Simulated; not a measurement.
**MoSeO (2H monolayer (Janus)): band gap by G0W0 on HSE06**

Aim: the quasiparticle gap of MoSeO (2H monolayer (Janus)), starting from HSE06.

Main program and level: unnamed code; HSE06, then G0W0 on it, plane waves, PAW.

In doubt: masses and optical values from hybrid runs of this build are listed as unsure (step 3), which bears on the screening that GW takes from such a start.

### Step 1. Starting point

The cell holds 3 atoms: 1 Mo, 1 O and 1 Se. Cell: a = 3.009 Å, b = 3.009 Å, c = 28.900 Å, α = 90.0°, β = 90.0°, γ = 120.0°. Vacuum lies along c.

The structure was relaxed with LDA. The runs that relaxed it are not among those shown. The Coulomb interaction is cut off across the vacuum.

### Step 2. HSE06 levels on the mesh and at the corners of the zone

The screened hybrid is the usual rung above semilocal functionals: a quarter of exact exchange, cut off beyond a few ångström.

This step: DFT, HSE06, plane waves, PAW; PAW set soft_1.

Contents of input.yaml:

```yaml
crystal:
  lattice:
    - [3.0092173086, 0.0, 0.0]
    - [-1.5046086543, 2.6060586348, 0.0]
    - [0.0, 0.0, 28.9]
  atoms:
    - { symbol: Mo, position: [0.3333333333, 0.6666666667, 0.5115069025] }
    - { symbol: O, position: [0.6666666667, 0.3333333333, 0.5492521945] }
    - { symbol: Se, position: [0.6666666667, 0.3333333333, 0.4507478055] }
  periodic: [true, true, false]
kpoints:
  mp_grid: { grid: [6, 6, 1] }
  band_path:
    path:
      - [0.0, 0.0, 0.0]
      - [0.5, 0.0, 0.0]
      - [0.3333333333, 0.3333333333, 0.0]
      - [0.1111111111, 0.1111111111, 0.0]
    npoints: 1
hamiltonian:
  xc: hse06
  pseudopotentials: { kind: paw, paw: { folder: soft_1 } }
scf:
  occupations: { method: fixed }
  n_extra_bands: 5
  convergence: { dr2_threshold: 1.0e-10 }
output:
  eigenvalues: true
```

On the command line:

```bash
$ dft run input.yaml --threads 4 --pin off --max-ram 17510MiB --backend cpu --events-out ev --progress --plain --runs-dir out
```

Numbers of over 12 decimals in the logs are rounded to 6 here.

Log:

```text
scf.n_extra_bands = 5 over 18 filled bands (N_el = 36.0): the run solves 23 bands
Engine: dft, aarch64-unknown-linux-gnu
Pseudopotentials: kind: paw
Pseudopotential: Mo, paw, valence charge 14, recommended cutoff 420 eV (normal), soft_1/Mo.paw
Pseudopotential: O, paw, valence charge 6, recommended cutoff 420 eV (normal), soft_1/O.paw
Pseudopotential: Se, paw, valence charge 16, recommended cutoff 420 eV (normal), soft_1/Se.paw
Functional definition: HSE06
  parameter a = 0.25
  parameter omega = 0.11/bohr
  exchange = pbe_x - a*pbe_x_sr(omega) + a*exact_x_sr(omega)
  correlation = pbe_c
davidson cushion auto → on  (no smearing: the cushion is to keep the highest requested band from converging to the state above it; pin scf.eigensolver.cushion to override)
Crystal: 3 atoms, lattice volume = 226.639 Å³
Basis set: ecut = 420 eV, 4309 PW (Γ)
Bands: 23, of which v1, the nominal top of the filled ones, is band 18 counted from 1 (17 counted from 0)
Symmetry: 6 space group operations
Space group: P3m1 (ITA 156), of the structure as read, at distance tolerance 6.1e-5 Å
k-points: 7 of 36 (time reversal used)
Non-local potential: Mo, projectors of the file, l = 0: 3, l = 1: 2, l = 2: 2, l = 3: 1
Non-local potential: O, projectors of the file, l = 0: 2, l = 1: 2, l = 2: 1
Non-local potential: Se, projectors of the file, l = 0: 2, l = 1: 2, l = 2: 3, l = 3: 1
PAW form: soft (Blöchl's): semilocal exchange-correlation on the pseudo side does not see the compensation charge
PAW frozen core: Mo, regenerated for the run's functional, and the local potential with it (the file was generated under x = pbe(κ = 0.804, μ = 0.219515), c = pbe(β = 0.066725))
PAW frozen core: O, regenerated for the run's functional, and the local potential with it (the file was generated under x = pbe(κ = 0.804, μ = 0.219515), c = pbe(β = 0.066725))
PAW frozen core: Se, regenerated for the run's functional, and the local potential with it (the file was generated under x = pbe(κ = 0.804, μ = 0.219515), c = pbe(β = 0.066725))
PAW one-centre angular grid: Mo, 590 points (default); XC on 64 Gauss nodes
PAW one-centre angular grid: O, 110 points (default); XC on 96 Gauss nodes
PAW one-centre angular grid: Se, 590 points (default); XC on 64 Gauss nodes
Initial density: superposition of atomic densities (neutral atoms: chi_scale 0, normalization atom)
Initial wavefunctions: pseudopotential atomic-orbital guess
Functional: x = pbe(κ = 0.804, μ = 0.219515), c = pbe(β = 0.066725), warm-up for x = pbe(κ = 0.804, μ = 0.219515) + 0.25 (exact − pbe) at short range (hse, ω = 0.207870 Å⁻¹), c = pbe(β = 0.066725); HSE06 as pw.x's `hse` composes it (authors' and Libxc's form: `xc: wpbeh`)
iter 1 solved again at ethr=3.56e-2 eV; its pass at ethr=1.00e-1 eV (dr2=1.28e1 eV) is discarded
SCF iter   1: F=—  HF=-10996.390846 eV  |F-HF|=—  |Δ(HF+E_count)|=         —  Δρ=6.76e-2  dr2=1.27e1  ethr=3.56e-2  ⟨swp⟩=2.1  Hψ=849  notcnv=0
preconditioner: auto → none  [insulator: Δε(μ)=1.995 eV  Ē_g=11.656 eV  n_scr=18 (ndim 8)  ℏωp=10.5 eV  f_vac=0.775]
SCF iter   2: F=—  HF=-11000.011088 eV  |F-HF|=—  |Δ(HF+E_count)|=    3.62e0  Δρ=1.41e-1  dr2=9.65e1  ethr=3.54e-2  ⟨swp⟩=5.3  Hψ=468  notcnv=0  defer=2  recentre
SCF iter   3: F=—  HF=-10995.092232 eV  |F-HF|=—  |Δ(HF+E_count)|=    4.92e0  Δρ=3.98e-2  dr2=1.28e1  ethr=3.54e-2  ⟨swp⟩=4.1  Hψ=464  notcnv=0  defer=1
SCF iter   4: F=—  HF=-10993.732606 eV  |F-HF|=—  |Δ(HF+E_count)|=    1.36e0  Δρ=2.32e-2  dr2=1.92e0  ethr=3.54e-2  ⟨swp⟩=2.0  Hψ=357  notcnv=0
iter 5 solved again at ethr=2.65e-4 eV; its pass at ethr=5.32e-3 eV (dr2=9.54e-2 eV) is discarded
SCF iter   5: F=—  HF=-10993.422170 eV  |F-HF|=—  |Δ(HF+E_count)|=   3.10e-1  Δρ=9.88e-3  dr2=9.10e-2  ethr=2.65e-4  ⟨swp⟩=3.9  Hψ=795  notcnv=0  defer=4
SCF iter   6: F=—  HF=-10993.413073 eV  |F-HF|=—  |Δ(HF+E_count)|=   9.10e-3  Δρ=2.62e-3  dr2=7.57e-2  ethr=2.53e-4  ⟨swp⟩=3.4  Hψ=444  notcnv=0
SCF iter   7: F=—  HF=-10993.408078 eV  |F-HF|=—  |Δ(HF+E_count)|=   5.00e-3  Δρ=1.84e-3  dr2=2.74e-2  ethr=2.10e-4  ⟨swp⟩=2.0  Hψ=357  notcnv=0
SCF iter   8: F=—  HF=-10993.404805 eV  |F-HF|=—  |Δ(HF+E_count)|=   3.27e-3  Δρ=6.46e-4  dr2=2.62e-3  ethr=7.60e-5  ⟨swp⟩=2.3  Hψ=359  notcnv=0
[...]
SCF 1 stopped early in 9 iterations: F = -10993.404464 eV  dr2 = 4.30e-5
  greatest PAW one-centre occupation: 1.000 electrons in one spin orbital (limit 2), on the Se atom at site 2 (counted from 0), in its partial waves of l = 2
Initial density: handed on by an earlier stage of this run
Initial wavefunctions: those handed on with the density
Functional: x = pbe(κ = 0.804, μ = 0.219515) + 0.25 (exact − pbe) at short range (hse, ω = 0.207870 Å⁻¹), c = pbe(β = 0.066725); HSE06 as pw.x's `hse` composes it (authors' and Libxc's form: `xc: wpbeh`)
Exchange kernel: α = 0.2500, screened, ω = 0.2079 Å⁻¹, Wigner–Seitz truncation, v(0) = 1042.7885 eV·Å³, q-mesh 6×6×1, nearest image of the exchange supercell L = 18.06 Å, pair-density grid 15×15×135, without the augmentation charges, whose exchange is taken in its separable form by FFT convolution over the k-point mesh (sized by the pseudopotential files, 18×18×200 at the most), smooth part of the exact exchange by density-matrix convolution
Frozen-core exchange: fock
[...]
preconditioner: auto → none  [insulator: Δε(μ)=1.623 eV  Ē_g=11.764 eV  n_scr=18 (ndim 8)  ℏωp=10.5 eV  f_vac=0.785]
[...]
SCF 2 stopped early in 9 iterations: F = -10996.459381 eV  dr2 = 1.22e-6
hybrid outer 1: dexx = +1.261e-2 eV, tail = 6.93e-5 eV
Exchange kernel: α = 0.2500, screened, ω = 0.2079 Å⁻¹, Wigner–Seitz truncation, v(0) = 1042.7885 eV·Å³, q-mesh 6×6×1, nearest image of the exchange supercell L = 18.06 Å, pair-density grid 15×15×135, without the augmentation charges, whose exchange is taken in its separable form by FFT convolution over the k-point mesh (sized by the pseudopotential files, 18×18×200 at the most), smooth part of the exact exchange by density-matrix convolution
Frozen-core exchange: fock
[...]
preconditioner: auto → none  [insulator: Δε(μ)=1.457 eV  Ē_g=11.603 eV  n_scr=18 (ndim 8)  ℏωp=10.5 eV  f_vac=0.786]
SCF iter   2: F=—  HF=-10996.459450 eV  |F-HF|=—  |Δ(HF+E_count)|=   1.04e-6  Δρ=1.24e-5  dr2=3.10e-7  ethr=2.88e-9  ⟨swp⟩=4.9  Hψ=637  notcnv=0
iter 3 solved again at ethr=4.13e-11 eV; its pass at ethr=6.07e-10 eV (dr2=1.49e-8 eV) is discarded
SCF iter   3: F=—  HF=-10996.459450 eV  |F-HF|=—  |Δ(HF+E_count)|=   3.77e-8  Δρ=4.88e-6  dr2=1.01e-7  ethr=4.13e-11  ⟨swp⟩=2.7  Hψ=778  notcnv=0
SCF iter   4: F=—  HF=-10996.459450 eV  |F-HF|=—  |Δ(HF+E_count)|=   5.41e-7  Δρ=5.03e-6  dr2=1.55e-7  ethr=4.13e-11  ⟨swp⟩=5.7  Hψ=657  notcnv=0  defer=4
SCF iter   5: F=—  HF=-10996.459450 eV  |F-HF|=—  |Δ(HF+E_count)|=   1.81e-8  Δρ=1.85e-6  dr2=3.69e-8  ethr=4.13e-11  ⟨swp⟩=5.0  Hψ=505  notcnv=0
SCF iter   6: F=—  HF=-10996.459450 eV  |F-HF|=—  |Δ(HF+E_count)|=   3.63e-9  Δρ=6.28e-7  dr2=3.52e-9  ethr=4.13e-11  ⟨swp⟩=3.0  Hψ=387  notcnv=0
SCF iter   7: F=—  HF=-10996.459450 eV  |F-HF|=—  |Δ(HF+E_count)|=   1.28e-8  Δρ=8.08e-7  dr2=8.73e-10  ethr=3.95e-12  ⟨swp⟩=5.7  Hψ=559  notcnv=0  defer=5
SCF iter   8: F=—  HF=-10996.459450 eV  |F-HF|=—  |Δ(HF+E_count)|=  3.18e-10  Δρ=1.90e-7  dr2=2.78e-10  ethr=1.98e-12  ⟨swp⟩=3.0  Hψ=367  notcnv=0  defer=3
SCF iter   9: F=—  HF=-10996.459450 eV  |F-HF|=—  |Δ(HF+E_count)|=  7.44e-10  Δρ=2.82e-7  dr2=2.64e-10  ethr=1.13e-12 (applied; sched 1.00e-12)  ⟨swp⟩=7.1  Hψ=463  notcnv=0
SCF iter  10: F=-10996.459450 eV  HF=-10996.459450 eV  |F-HF|=9.09e-12  |Δ(HF+E_count)|=  6.18e-11  Δρ=3.49e-8  dr2=1.16e-11  ethr=1.00e-12  ⟨swp⟩=2.4  Hψ=361  notcnv=0
SCF 3 converged in 10 iterations: F = -10996.459450 eV  dr2 = 1.16e-11
hybrid outer 2: dexx = +7.744e-7 eV, tail = 2.38e-8 eV, Δε = 2.28e-3 eV (about 6.84e-5 eV left of the loop's levels)
NSCF: frozen V_eff on 4 k-points
hybrid SCF converged: 2 outer / 19 inner (+9 warm-up), last move |dexx| = 7.74e-7 eV, tail = 2.38e-8 eV
Stability not checked: this state was not tested for a lower state beside it, because the functional holds exact exchange (a hybrid, or Hartree-Fock), whose exchange loop this test does not read (fock_operator; see scf.lower_state_search)
Free energy (F): -10996.459450 eV
Frozen-core exchange: fock
Harris-Foulkes:  -10996.459450 eV  (|F-HF|=9.09e-12)
Internal energy: -10996.459450 eV  (E = F + TS)
E sigma→0 (E₀):  -10996.459450 eV
Fermi energy:    -5.733980 eV
--- Per-component energies (eV) ---
  E_band       = -1231.472766
  E_kinetic    = 702.938213
  E_local      = -90962.182781  (includes V_loc(G=0)·N_el)
  E_nonlocal   = -159.954353
  E_hartree    = 45032.763626
  E_xc         = -268.683053
  E_vxc        = -321.323500  (∫ρ·V_xc dr)
  E_exx        = -129.384010  (= α·E_x^exact, valence–valence)
  E_paw        = -5439.354602  (= ΣΔE_a)
  E_vpaw       = -297.710302  (= ΣTr[D̂ρ^β])
  E_aug_tail   = 0.000421  (compensation charges beyond the density's cutoff)
  E_ewald      = 40228.933969
  E_core_change = -1.536880  (= ΣΔE_core)
  E_smearing   = -0.000000  (= −TS)
  E_closure    = -0.000000  (closes the sum)
  Σ components = -10996.459450   (vs F -10996.459450, Δ=3.64e-12)
--- Band table (eV; the first three rows and the last of 7) ---
  k-point 0: bands = [... 14 lower, -10.1470, -7.5984, -7.5984, -5.7340, -2.7190, -2.7190, -1.7809, -1.7809, ... 1 higher]
  k-point 1: bands = [... 14 lower, -9.9788, -8.6476, -7.9028, -6.3331, -3.3823, -2.7727, -2.4246, -1.5856, ... 1 higher]
  k-point 2: bands = [... 14 lower, -11.2890, -9.2797, -7.9087, -7.2974, -3.8135, -3.1195, -1.8656, -0.9003, ... 1 higher]
  k-point 6: bands = [... 14 lower, -11.4055, -10.4855, -9.2971, -7.0034, -4.2774, -2.6263, -1.5858, -0.9062, ... 1 higher]
  the weakly bound empty levels are not read free of the cell's end (exact_exchange)
```

Wall time 55 s (4 threads of Arm Neoverse V1, shared host); peak memory 2.8 GiB.

Reading the cycles: dr2 is the Hartree energy of the density residual (eV), the measure of convergence; HF is the Harris–Foulkes estimate of the energy, which meets the free energy F at convergence.

Numbers from this step:

* gap: 1.457 eV
* valence top at: Γ
* conduction bottom at: K
* least direct gap: 2.726 eV
* cell height: 28.9 Å
* thickness between outer atoms: 2.847 Å
* ionisation potential (top face): 7.009 eV
* electron affinity (top face): 5.552 eV
* exact-exchange fraction: 0.25

The gap is indirect, with the least direct gap 1.27 eV higher.

### Step 3. The quasiparticle correction

G0W0 replaces the xc potential by the self-energy, built once from these orbitals. Only a window of levels is corrected, while the sums run over the empty bands that the input names. This step takes PAW set soft_1 files.

This step: G0W0 on HSE06, plane waves, PAW; PAW set soft_1.

input.yaml, the sections that differ from step 2:

```yaml
kpoints:
  mp_grid: { grid: [6, 6, 1] }
scf:
  occupations: { method: fixed }
gw:
  n_empty_bands: 204
  ecut_chi: 54.0
  qp_bands: [v2, c2]
  qp_kpoints: band_edges
  screening: { model: contour_deformation }
# crystal, hamiltonian: as in step 2
# output: removed
```

Log:

```text
[...]
Crystal: 3 atoms, lattice volume = 226.639 Å³
Basis set: ecut = 420 eV, 4309 PW (Γ)
Bands: 22, of which v1, the nominal top of the filled ones, is band 18 counted from 1 (17 counted from 0)
Symmetry: 6 space group operations
[...]
k-points: 7 of 36 (time reversal used)
[...]
SCF iter   9: F=-10993.404481 eV  HF=-10993.404496 eV  |F-HF|=1.51e-5  |Δ(HF+E_count)|=   5.17e-4  Δρ=8.53e-5  dr2=1.80e-5  ethr=1.21e-5  ⟨swp⟩=3.7  Hψ=382  notcnv=0
SCF 1 stopped early in 9 iterations: F = -10993.404481 eV  dr2 = 1.80e-5
[...]
Frozen-core exchange: fock
SCF iter   1: F=—  HF=-10996.501831 eV  |F-HF|=—  |Δ(HF+E_count)|=         —  Δρ=7.41e-3  dr2=2.32e-1  ethr=5.00e-7  ⟨swp⟩=8.9  Hψ=888  notcnv=0
[...]
SCF iter   9: F=-10996.459381 eV  HF=-10996.459382 eV  |F-HF|=1.13e-6  |Δ(HF+E_count)|=   5.72e-6  Δρ=1.06e-5  dr2=1.48e-6  ethr=1.11e-8  ⟨swp⟩=4.0  Hψ=468  notcnv=0
SCF 2 stopped early in 9 iterations: F = -10996.459381 eV  dr2 = 1.48e-6
hybrid outer 1: dexx = +1.293e-2 eV, tail = 7.16e-5 eV
[...]
Frozen-core exchange: fock
SCF iter   1: F=—  HF=-10996.459448 eV  |F-HF|=—  |Δ(HF+E_count)|=         —  Δρ=2.95e-5  dr2=1.14e-6  ethr=9.94e-7  ⟨swp⟩=2.3  Hψ=345  notcnv=0
[...]
SCF iter   5: F=-10996.459450 eV  HF=-10996.459450 eV  |F-HF|=5.65e-8  |Δ(HF+E_count)|=   1.68e-8  Δρ=2.46e-6  dr2=5.92e-8  ethr=6.41e-11  ⟨swp⟩=4.0  Hψ=456  notcnv=0
SCF 3 converged in 5 iterations: F = -10996.459450 eV  dr2 = 5.92e-8
[...]
NSCF: frozen V_eff on 7 k-points
Exchange-term sweep: 0 of 7 (spin, k) points
Exchange-term sweep: 1 of 7 (spin, k) points
Exchange-term sweep: 2 of 7 (spin, k) points
Exchange-term sweep: 3 of 7 (spin, k) points
Exchange-term sweep: 4 of 7 (spin, k) points
Exchange-term sweep: 5 of 7 (spin, k) points
Exchange-term sweep: 6 of 7 (spin, k) points
Exchange-term sweep: 7 of 7 (spin, k) points
G₀W₀ screening: q 1/7
[... further progress lines ...]
[...]
Free energy (F): -10996.459450 eV
Frozen-core exchange: fock
[...]
Internal energy: -10996.459450 eV  (E = F + TS)
E sigma→0 (E₀):  -10996.459450 eV
Fermi energy:    -5.733818 eV
[...]
--- Band table (eV; the first three rows and the last of 7) ---
  k-point 0: bands = [... 14 lower, -10.1470, -7.5983, -7.5983, -5.7338, -2.7189, -2.7189]
  k-point 1: bands = [... 14 lower, -9.9787, -8.6476, -7.9027, -6.3329, -3.3823, -2.7726]
  k-point 2: bands = [... 14 lower, -11.2889, -9.2797, -7.9086, -7.2972, -3.8134, -3.1194]
  k-point 6: bands = [... 14 lower, -11.4054, -10.4854, -9.2970, -7.0033, -4.2773, -2.6262]
  the weakly bound empty levels are not read free of the cell's end (exact_exchange)
  guard bands above this table: 2 of the run's 22 bands. The solve was not asked for them (output.publish_guard_bands: true or output.eigenvalues: true publishes all)
--- G₀W₀: contour deformation, 7 samples at zero and on the imaginary axis and 2 off it, 36 q-points, 204 empty bands' worth ---
  eigenvalues of the whole cell's RPA ε∞ on this k-mesh (on a slab, of 1 + 4πα/V) = 1.1461, 3.1706, 3.1706; static W/v taken at q = 0 is 0.522646
  gw.qp_kpoints: band_edges: 7 of 7 stored k-points solved, in 1 pass; an edge of the gap read off the rows below is read off those points alone
    ik  band        ε_KS         Σx   Σc(E_QP)       V_xc       Z   E_QP_lin       E_QP  E_QP is
     0    17     -7.5983   -21.0169     1.4425   -20.0069  0.7552    -7.1689    -7.1658  root
     0    18     -5.7338   -21.2806     1.4865   -20.2241  0.7506    -5.3060    -5.3037  root
     0    19     -2.7189   -16.3294    -3.8880   -21.0555  0.7442    -1.8629    -1.8809  root
     0    20     -2.7189   -16.3294    -3.8880   -21.0555  0.7442    -1.8629    -1.8809  root
     1    17     -7.9027   -20.4688     1.4674   -19.3896  0.7544    -7.5174    -7.5145  root
     1    18     -6.3329   -21.7828     1.7327   -20.5283  0.7474    -5.8580    -5.8546  root
     1    19     -3.3823   -14.0512    -3.4441   -18.2335  0.7626    -2.6319    -2.6441  root
     1    20     -2.7726   -15.9826    -3.5228   -20.3268  0.7460    -1.9338    -1.9513  root
     2    17     -7.9086   -20.1615     1.7298   -18.7686  0.7611    -7.5735    -7.5717  root
     2    18     -7.2972   -21.0581     1.9153   -19.5882  0.7418    -6.8557    -6.8519  root
     2    19     -3.8134   -14.3084    -3.5645   -18.6095  0.7576    -3.0652    -3.0769  root
     2    20     -3.1194   -16.0547    -3.7220   -20.6036  0.7475    -2.2756    -2.2925  root
     3    17     -7.7222   -20.1885     1.9646   -18.5435  0.7650    -7.4045    -7.4027  root
     3    18     -7.0572   -20.9488     1.8964   -19.4685  0.7483    -6.6441    -6.6411  root
     3    19     -3.5923   -14.6134    -3.9265   -19.2616  0.7479    -2.8577    -2.8707  root
     3    20     -2.9978   -16.7970    -4.0948   -21.7368  0.7394    -2.1341    -2.1528  root
     4    17     -8.6254   -19.2659     1.8508   -17.6832  0.7547    -8.3580    -8.3573  root
     4    18     -6.9469   -21.4640     1.8212   -20.1121  0.7476    -6.4814    -6.4777  root
     4    19     -3.9405   -14.4662    -3.3474   -18.5819  0.7623    -3.1606    -3.1724  root
     4    20     -3.0272   -15.2446    -3.8101   -19.8180  0.7456    -2.2476    -2.2640  root
     5    17     -9.1438   -20.9352     2.8162   -18.4497  0.7426    -8.8155    -8.8131  root
     5    18     -6.9673   -20.5344     1.4244   -19.5148  0.7525    -6.5651    -6.5625  root
     5    19     -3.8428   -15.1782    -3.5610   -19.5144  0.7508    -3.0540    -3.0676  root
     5    20     -2.9083   -15.7922    -3.9925   -20.5787  0.7418    -2.0970    -2.1142  root
     6    17     -9.2970   -22.0509     3.1699   -19.3001  0.7300    -8.8832    -8.8779  root
     6    18     -7.0033   -19.7807     0.9423   -19.2176  0.7546    -6.6263    -6.6242  root
     6    19     -4.2773   -16.0863    -3.4404   -20.3675  0.7496    -3.4220    -3.4365  root
     6    20     -2.6262   -14.1163    -3.8311   -18.6700  0.7515    -1.8891    -1.9037  root
```

It took 3.1 min on 4 threads; peak memory 2.8 GiB.

This step gave:

```yaml
bands_summed: 222
plane_waves_in_the_screening_matrix: 197
q_points_in_the_mesh: 36
g0w0_gap_on_the_mesh: 1.867 eV
k_of_the_valence_top: 0, 0, 0
k_of_the_conduction_bottom: 0.3333, 0.3333, 0
starting_gap_on_the_mesh: 1.457 eV
z_at_the_valence_top: 0.7506
z_at_the_conduction_bottom: 0.7496
least_direct_g0w0_gap_on_the_computed_points: 3.188 eV
```

The gap on the mesh goes from 1.46 eV to 1.87 eV, a correction of +0.41 eV. Between the two edge states, bare exchange in place of the xc potential would open the gap by 5.34 eV, and correlation takes back 4.93 eV.

Limits: finite bands, cutoff and mesh; coarse mesh for a sheet; no spin-orbit coupling. v1 is the top filled band, c1 the lowest empty one. Levels before and after the correction, in eV, zero at the valence-band top of each column:

|  | conduction bottom | valence top |
| --- | --- | --- |
| HSE06 | 1.46 | 0.00 |
| G0W0 | 1.87 | 0.00 |

|  | level | occupation | energy (eV) |
| --- | --- | --- | --- |
| HSE06 | Γ v2 | 2 | -1.865 |
| HSE06 | Γ v1 | 2 | 0.000 |
| HSE06 | Γ c1-c2 | 0 | 3.015 |
| HSE06 | (0.333 0.333 0) v2 | 2 | -3.563 |
| HSE06 | (0.333 0.333 0) v1 | 2 | -1.270 |
| HSE06 | (0.333 0.333 0) c1 | 0 | 1.457 |
| HSE06 | (0.333 0.333 0) c2 | 0 | 3.108 |
| G0W0 | Γ v2 | 2 | -1.862 |
| G0W0 | Γ v1 | 2 | 0.000 |
| G0W0 | Γ c1-c2 | 0 | 3.423 |
| G0W0 | (0.333 0.333 0) v2 | 2 | -3.574 |
| G0W0 | (0.333 0.333 0) v1 | 2 | -1.320 |
| G0W0 | (0.333 0.333 0) c1 | 0 | 1.867 |
| G0W0 | (0.333 0.333 0) c2 | 0 | 3.400 |

The parts of the quasiparticle energy at the two band edges (eV; QP = start + Σx + Σc − Vxc):

| run | edge | start | Σx | Σc | Vxc | Z | QP |
| --- | --- | --- | --- | --- | --- | --- | --- |
| G0W0 | valence top | -5.73 | -21.28 | 1.49 | -20.22 | 0.75 | -5.30 |
| G0W0 | conduction bottom | -4.28 | -16.09 | -3.44 | -20.37 | 0.75 | -3.44 |

For a hybrid start, Vxc holds its share of exact exchange.

### Step 4. Outcome

```
HSE06 gap            : 1.46 eV, indirect
G0W0 gap on the mesh : 1.87 eV, from k = Γ to k = (0.333, 0.333, 0.000)
GW settings          : 6×6×1 mesh, 204 empty bands, screening to 54 eV, PAW set soft_1 files
known limits         : not at the basis limit; coarse mesh for a sheet; no spin-orbit coupling
```

The correction moves the gap on the mesh from 1.46 eV to 1.87 eV (+0.41 eV): the valence edge shifts by +0.43 eV and the conduction edge by +0.84 eV on the run's own scale; in a sheet such absolute shifts are far from their band limit. Z is 0.75 and 0.75 at the edges, as usual for well-defined quasiparticles. The GW step took 3.1 min, about 3.3 times the 55 s of the HSE06 step. Bands and cutoff are finite, so the gap is not at the basis limit. The miss can reach some tenths of an eV and take either sign; the mesh is an error of its own. The mesh in the plane is coarse for a sheet; gap and any exciton binding can still move on denser ones. The many-body steps are scalar-relativistic: spin-orbit coupling is not in them.

[Paths, hosts, dates, memory and timing lines, banners, echoed tables and standing remarks are left out of the program output.]

[Logs are printed without paths, hosts, clocks, repeated set-up lines and the standing remarks that a program may print on its own settings, such as how far it seeks lower states.]

[Runs of the session that timed out or met a known fault of the program may be left out.]

[Cells called generated may have been cut or substituted from an entry of the Crystallography Open Database or the Materials Project.]

[Hosts, paths, dates, database ids (printed as entryN), source tags and the programs' standing remarks are cut or masked in the printed files.]
